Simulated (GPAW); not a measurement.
# 1 ML Fe on Cu(001), 3 substrate layers: anisotropy with GPAW

One collinear state of 1 ML Fe on Cu(001), 3 substrate layers is converged, and its anisotropy computed from it.

Calculated with GPAW 26.7.0; PBE; plane waves with GPAW's PAW setups, scalar-relativistic.

## (1) Starting point

The cell holds 4 atoms: 3 Cu and 1 Fe. Its edges and angles: a = 2.556 Å, b = 2.556 Å, c = 19.397 Å, α = 90.0°, β = 90.0°, γ = 90.0°. pseudomorphic film on the substrate's lattice, hard-sphere layer spacings, unrelaxed, 14 A of vacuum. Vacuum lies along c.

## (2) The magnetic state

All later steps read the density of this run.

order1.py reads:

```python
import json
import numpy as np
from ase import Atoms
from ase.parallel import paropen, parprint
from gpaw import GPAW

atoms = Atoms(['Cu', 'Cu', 'Cu', 'Fe'],
    cell=[[2.556191, 0.0, 0.0],
         [0.0, 2.556191, 0.0],
         [0.0, 0.0, 19.396817]],
    scaled_positions=[[0.0, 0.0, 0.360884],
         [0.5, 0.5, 0.454069],
         [0.0, 0.0, 0.547255],
         [0.5, 0.5, 0.639116]],
    pbc=True,
    magmoms=[0.0, 0.0, 0.0, 2.8])
atoms.calc = GPAW(mode={'name': 'pw', 'ecut': 500},
    xc='PBE',
    kpts={'size': (14, 14, 1), 'gamma': True},
    occupations={'name': 'fermi-dirac', 'width': 0.05},
    convergence={'density': 1e-05, 'energy': 1e-05},
    maxiter=250,
    symmetry={'tolerance': 1e-4},
    txt='order1.txt')
e = atoms.get_potential_energy(force_consistent=True)
res = {'free_energy': e, 'energy_sigma0': atoms.get_potential_energy(), 'fermi_energy': atoms.calc.get_fermi_level()}
res['moments'] = atoms.get_magnetic_moments().tolist()
res['total'] = atoms.get_magnetic_moment()
parprint('site moments (muB):', np.round(res['moments'], 3))
parprint(f"total moment: {res['total']:.3f} muB")
parprint(f'free energy: {e:.6f} eV')
atoms.calc.write('order1.gpw')
with paropen('results.json', 'w') as f:
    json.dump(res, f)
```

Launch:

```sh
> OMP_NUM_THREADS=1 mpirun -n 4 gpaw python order1.py > order1.log
```

Numbers of over 12 decimals in the logs are rounded to 6 here.

What it wrote:

```text
site moments (muB): [-0.003 -0.017  0.046  2.765]
total moment: 2.822 muB
free energy: -18.176099 eV

--- order1.txt ---
Input parameters:
  mode=PW(ecut=500),
  convergence={'density': 1e-05, 'energy': 1e-05},
  kpts=MonkhorstPack(size=(14, 14, 1), gamma=True),
  maxiter=250,
  occupations=Occupations(name='fermi-dirac', width=0.05),
  symmetry=Symmetry(tolerance=0.0001),
  xc=XC(name='PBE')

Diagonalizing LCAO Hamiltonian
Converting LCAO to pw mode
   .-----.
  /|     |
 * |     |
 | |     |
 | |     |
 | |     |
 | |     |
 | |     |
 | |     |
 | |     |
 | | Fe  |
 | |     |
 | |     |
 Cu|     |
 | | Cu  |
 | |     |
 | |     |
 Cu|     |
 | |     |
 | |     |
 | |     |
 | |     |
 | |     |
 | |     |
 | .-----.
 |/     /
 *-----*

Atoms  # Å, Bohr magnetons
|   | symbol |        x |        y |         z |    initial magnetic moments |
|---|--------|----------|----------|-----------|-----------------------------|
| 0 |     Cu | 0.000000 | 0.000000 |  7.000001 | ( 0.0000,  0.0000,  0.0000) |
| 1 |     Cu | 1.278096 | 1.278096 |  8.807493 | ( 0.0000,  0.0000,  0.0000) |
| 2 |     Cu | 0.000000 | 0.000000 | 10.615005 | ( 0.0000,  0.0000,  0.0000) |
| 3 |     Fe | 1.278096 | 1.278096 | 12.396816 | ( 0.0000,  0.0000,  2.8000) |

Unit cell  # Å
| periodic |        x |        y |         z |   lengths |    angles |
|----------|----------|----------|-----------|-----------|-----------|
|      yes | 2.556191 | 0.000000 |  0.000000 |  2.556191 | 90.000000 |
|      yes | 0.000000 | 2.556191 |  0.000000 |  2.556191 | 90.000000 |
|      yes | 0.000000 | 0.000000 | 19.396817 | 19.396817 | 90.000000 |

Number of symmetries: 8

BZ-sampling:
  Number of BZ points: 196
  Number of IBZ points: 36

  Monkhorst-Pack size: [14, 14, 1]
  Monkhorst-Pack shift: [0.035714, 0.035714, 0.0]

Plane wave coefficients: 3273
Cutoff: 500.0 eV

Spin-components: 2 (collinear spins)
Bands:           31
Projectors:      24
Spin-degeneracy: 1
Datatype:        complex128

Parallelization:
  kpt:    4
  domain: 1
  band:   1

Density:
  Valence electrons: 41.0
  Components: 2
  Grid points: [ 14  14 105]
  Charge: 0.0  # |e|

Potential:
  Grid points: [ 14  14 105]

[... setups left out ...]
Reference energy: -169683.810123  # eV

eigensolver:
  PPCG
  Converge bands: occupied
  niter=2

density mixing:
  MSR1-Mixer
  Pratt-step length: 0.05
  Maximum mixing coefficient: 0.75
  Old densities: 10
  SVD Regularization: 0.005
  Good broyden scale: 1.0
  Trust region scale: 1.0
  Backstep threshold: 4.0
  History deletion threshold: 6.0
  Fourier metric: weight=20.0, sigma=0.015

occupation numbers:
  Fermi-Dirac:
    width: 0.0500  # eV

poisson solver:
  ecut: 4000.0  # eV

xc functional:
  name: PBE with 2 nearest neighbor stencil

convergence criteria:
- Maximum integral of absolute [dens]ity change: 1e-05 electrons / valence electron
- Maximum [total energy] change in last 3 cyles: 1e-05 eV / valence electron
- Maximum integral of absolute [eigenst]ate change: 4e-08 eV^2 / valence electron
maximum number of iterations: 250

SCF iterations
|iter     |      energy | eigst |  dens |  magmom |
|---------|-------------|-------|-------|---------|
|iter:   1|       0s |  -28.081459 | +0.24 |       |  +2.8041|
|iter:   2|       3s |  -44.972901 | -0.26 | -0.50 |  +2.6731|
|iter:   3|       5s |  -20.020944 | -0.62 | -0.50 |  +2.6728|
|iter:   4|       8s |  -19.110339 | -1.60 | -0.98 |  +2.7154|
|iter:   5|      11s |  -18.551383 | -1.98 | -1.07 |  +2.7086|
|iter:   6|      14s |  -18.184398 | -1.85 | -1.23 |  +2.6940|
|iter:   7|      17s |  -18.163820 | -2.42 | -1.48 |  +2.7010|
|iter:   8|      19s |  -18.139586 | -3.06 | -1.56 |  +2.7176|
|iter:   9|      22s |  -18.149147 | -3.03 | -1.70 |  +2.7121|
|iter:  10|      25s |  -18.153344 | -3.21 | -1.83 |  +2.6812|
|iter:  11|      28s |  -18.161836 | -3.62 | -2.14 |  +2.6822|
|iter:  12|      30s |  -18.162016 | -4.08 | -2.18 |  +2.7076|
|iter:  13|      33s |  -18.166086 | -3.61 | -2.35 |  +2.7294|
|iter:  14|      36s |  -18.170629 | -3.84 | -2.42 |  +2.7750|
|iter:  15|      39s |  -18.165818 | -3.92 | -2.23 |  +2.7987|
|iter:  16|      41s |  -18.165524 | -4.41 | -2.79 |  +2.8083|
|iter:  17|      44s |  -18.165447c| -4.72 | -3.02 |  +2.8164|
|iter:  18|      47s |  -18.165364c| -5.17 | -3.12 |  +2.8172|
|iter:  19|      50s |  -18.165364c| -6.38 | -3.65 |  +2.8188|
|iter:  20|      52s |  -18.165361c| -6.47 | -3.71 |  +2.8202|
|iter:  21|      55s |  -18.165358c| -7.05 | -4.08 |  +2.8212|
|iter:  22|      58s |  -18.165357c| -7.92c| -4.47 |  +2.8215|
|iter:  23|      59s |  -18.165358c| -7.49c| -4.93 |  +2.8214|
|iter:  24|      62s |  -18.165358c| -8.80c| -4.89 |  +2.8215|
|iter:  25|      63s |  -18.165358c| -7.96c| -5.02c|  +2.8216|

Converged in 25 steps
Energy contributions relative to reference atoms: (reference = -169683.810123)

Energy contributions:
  Kinetic:         -26.843890
  Coulomb:          20.394326
  Zero:              0.244612
  External:          0.000000
  Xc:              -11.949664
  Entropy:          -0.021483
  Spinorbit:         0.000000
  ----------------------------
  Free energy:     -18.176099
  Extrapolated:    -18.165358

dipole moment: (-11.128611, -11.128611, 0.006703)  # |e|*Ang

Total magnetic moment: (0.000000, 0.000000, 2.821585)

Local magnetic moments
|        x |        y |         z |
|----------|----------|-----------|
| 0.000000 | 0.000000 | -0.002601 |  # Cu   0
| 0.000000 | 0.000000 | -0.017414 |  # Cu   1
| 0.000000 | 0.000000 |  0.045942 |  # Cu   2
| 0.000000 | 0.000000 |  2.764991 |  # Fe   3

Fermi level: 0.393
Eigenvalues  # (at kpt = [0.000, 0.000, 0.000])
| band index |      eig [eV] | occ [0-1] |      eig [eV] | occ [0-1] |
|------------|---------------|-----------|---------------|-----------|
|          0 |        -8.337 |     1.000 |        -8.353 |     1.000 |
|        ... |               |           |               |           |
|         14 |        -1.848 |     1.000 |        -1.474 |     1.000 |
|         15 |        -1.754 |     1.000 |        -1.142 |     1.000 |
|         16 |        -1.498 |     1.000 |        -1.142 |     1.000 |
|         17 |        -1.205 |     1.000 |        -1.045 |     1.000 |
|         18 |        -1.205 |     1.000 |        -0.897 |     1.000 |
|         19 |        -1.046 |     1.000 |        -0.142 |     1.000 |
|         20 |        -0.940 |     1.000 |         0.496 |     0.113 |
|         21 |        -0.940 |     1.000 |         1.615 |     0.000 |
|         22 |        -0.662 |     1.000 |         1.615 |     0.000 |
|         23 |        -0.146 |     1.000 |         1.672 |     0.000 |
|         24 |         1.523 |     0.000 |         2.584 |     0.000 |
|         25 |         4.716 |     0.000 |         4.732 |     0.000 |
|         26 |         4.957 |     0.000 |         5.018 |     0.000 |
|         27 |         6.490 |     0.000 |         6.533 |     0.000 |
|         28 |         7.634 |     0.000 |         7.764 |     0.000 |
|         29 |        10.167 |     0.000 |        10.231 |     0.000 |
|         30 |        10.690 |     0.000 |        10.840 |     0.000 |

No gap
No difference between direct/indirect transitions
```

Run time: 71 s. Hardware: 4 MPI ranks of Arm Neoverse V1, shared host; peak memory 0.93 GiB; 4.7 min of CPU time.

Spin moment in the augmentation sphere by atom:

```
atom  spin moment in the augmentation sphere (μB)
 Cu1                                         0.00
 Cu2                                        -0.02
 Cu3                                         0.05
 Fe4                                         2.76
```

Read from the output:

| Quantity | Value |
| --- | --- |
| magnetization | 2.822 μB |
| final state | ferromagnetic |

After 25 cycles the largest moment stands at 2.76 μB.

## (3) States for the response

The steps that follow sum over empty states, which the ground-state run does not converge; 38 states a spin are converged here at the frozen density and written with their wave functions.

It starts from the saved density of the lowest of the states tried.

nscf.py reads:

```python
from gpaw import GPAW

calc = GPAW('order1.gpw').fixed_density(
    kpts={'size': (20, 20, 1), 'gamma': True},
    nbands=42,
    convergence={'bands': 38, 'eigenstates': 1e-9},
    eigensolver='ppcg',
    parallel={'domain': 1},
    txt='nscf.txt')
calc.write('nscf.gpw', mode='all')
```

Launch:

```sh
> OMP_NUM_THREADS=1 mpirun -n 4 gpaw python nscf.py > nscf.log
```

What it wrote:

```text
Input parameters:
  mode=PW(ecut=500),
  convergence={'bands': 38, 'eigenstates': 1e-09},
  eigensolver=PPCG(niter=2, min_niter=1, max_buffer_mem=209715200, blocksize=None, rr_modulo=5, include_cg=True, promote_inner_dtype=False, tolerances=None),
  gpts=array([ 14,  14, 105]),
  kpts=MonkhorstPack(size=(20, 20, 1), gamma=True),
  maxiter=250,
  nbands=42,
  occupations=Occupations(name='fermi-dirac', width=0.05),
  parallel={'domain': 1},
  symmetry=Symmetry(tolerance=0.0001),
  xc=XC(name='PBE')
```

The job ended after 2.5 min (4 MPI ranks; peak memory 1.2 GiB; 9.9 min of CPU time).

## (4) Magnetocrystalline anisotropy

Spin–orbit coupling is added in the basis of the saved states for each direction of the moments. The change in the band energy is the anisotropy energy, with no new self-consistent run.

anisotropy.py reads:

```python
import json
import numpy as np
from ase.parallel import paropen, parprint
from gpaw import GPAW
from gpaw.spinorbit import soc_eigenstates

calc = GPAW('nscf.gpw')
angles = [[0.0, 0.0], [90.0, 0.0], [90.0, 90.0], [45.0, 0.0]]  # theta, phi in degrees
res = {'rows': []}
for scale in [1.0]:
    e0 = None
    for theta, phi in angles:
        soc = soc_eigenstates(calc, n2=38, scale=scale, theta=theta, phi=phi)
        e = soc.calculate_band_energy()
        e0 = e if e0 is None else e0
        orbital = soc.get_orbital_magnetic_moments()
        res['rows'].append([scale, theta, phi, 1000 * (e - e0), orbital.tolist()])
        parprint(f'scale {scale} theta {theta:6.1f} phi {phi:6.1f}  dE = {1000 * (e - e0):9.4f} meV  |L| =', np.round(np.linalg.norm(orbital, axis=1), 4))
with paropen('results.json', 'w') as f:
    json.dump(res, f)
```

Launch:

```sh
> OMP_NUM_THREADS=1 mpirun -n 4 gpaw python anisotropy.py > anisotropy.log
```

What it wrote:

```text
scale 1.0 theta    0.0 phi    0.0  dE =    0.0000 meV  |L| = [0.0008 0.0012 0.006  0.0782]
scale 1.0 theta   90.0 phi    0.0  dE =    0.3101 meV  |L| = [0.0001 0.0005 0.0059 0.0737]
scale 1.0 theta   90.0 phi   90.0  dE =    0.3101 meV  |L| = [0.0001 0.0005 0.0059 0.0737]
scale 1.0 theta   45.0 phi    0.0  dE =    0.1550 meV  |L| = [0.0006 0.0009 0.0059 0.076 ]
```

Wall time 6.8 s (4 MPI ranks); peak memory 1.1 GiB; 27 s of CPU time.

Directions, in the order of the table: the normal; the first cell vector; the in-plane normal to it; 0.50 of the way from the normal to the first cell vector.

Theta from the Cartesian z axis, phi from x; spin up lies along the direction. Anisotropy, by row:

```
spin-orbit scale  theta (degrees)  phi (degrees)  band energy less the first direction's (meV a cell)  orbital moment of atom 4 along the direction (μB)  sum of orbital moments along the direction (μB a cell)
               1                0              0                                                    0                                            0.07822                                                 0.08379
               1               90              0                                               0.3101                                             0.0737                                                 0.07892
               1               90             90                                               0.3101                                             0.0737                                                 0.07892
               1               45              0                                                0.155                                            0.07593                                                 0.08133
```

## (5) Outcome

```json
{
  "state": "ferromagnetic",
  "largest site moment": "2.76 μB",
  "spread of the directions' energies": "0.310 meV a cell",
  "easiest direction tried": "the normal"
}
```

What this shows: About the ferromagnetic state the directions differ by 0.310 meV a cell, with the normal easiest. The anisotropy comes from the force theorem at a frozen potential; it needs a check on a finer mesh, and shape anisotropy is not in it.

[Logs and program files are shortened in this print: banners, set-up blocks, solver, clock and traceback lines can be left out without a mark of their own.]

[Logs are printed without paths, hosts, clocks, repeated set-up lines and the standing remarks that a program may print on its own settings, such as how far it seeks lower states.]

[Hosts, paths, dates, database ids (printed as entryN), source tags and the programs' standing remarks are cut or masked in the printed files.]

[Where a cell is said to come from a database of computed structures, the database is the Materials Project.]
